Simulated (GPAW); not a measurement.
Records of electronic-structure calculations.

### Geometry or basis: what sets the conductance of CO in line between two W chains

The cell holds 18 atoms: 16 W, 1 C and 1 O. Cell: a = 9.000 Å, b = 9.000 Å, c = 38.296 Å, α = 90.0°, β = 90.0°, γ = 90.0°. Regions: left lead, 8 atoms (8 W); channel, 2 atoms (1 C and 1 O); right lead, 8 atoms (8 W). Vacuum lies along a and b. The structure is stacked along c, and the current runs across the ab planes.

| Item | Value |
| --- | --- |
| method | GPAW LCAO, PAW setups; Landauer transmission from Green's functions with principal layers (ASE), zero bias (and 2 further levels or steps) |
| program | GPAW 26.7.0 |
| settings of one run | DZP basis, PBE, grid spacing 0.18 Å, smearing width 0.1 eV, energies (-2, 2, 0.025) eV, broadening 0.0001 eV, 1×1×2 SCF mesh, 10 k-points along the leads, period 11.25 Å, temperature 300 K, bias (0.1, 0.2, 0.5, 1, 1.5, 2) V |
| cost | 7 runs, 55 min in all on 1 thread of Arm Neoverse V1, shared host (the runs of this entry) |
| notes | The leads kept an estimated spacing and the cell its length, so the junction may be under some tension or compression. The geometry comes from the orbital basis, which tends to overbind, and kept the symmetry of the start, so a structure of lower symmetry may lie lower. The run had no spin polarisation, so a magnetic state, which chains and small molecules with open shells often have, wasn’t tested. Spin-orbit coupling is left out, which matters for the heavy atoms here. The currents use the zero-bias T(E) throughout, which holds only while the bias is small against the distance to the nearest feature. |
| conductance | 1.39 G₀ |
| transmission at the Fermi level, mean of the spins | 1.39 |

In the dzp basis the junction conducts 1.39 G₀ at 300 K, with T = 1.39 a spin at the Fermi level; the sz basis reaches that conductance within 10 %. Relaxation moved atoms by up to 0.19 Å and took the conductance from 1.78 to 1.39 G₀, as a ratio a larger change than the step from dzp to the minimal basis.

[Hosts, paths, dates, database ids (printed as entryN), source tags and the programs' standing remarks are cut or masked in the printed files.]
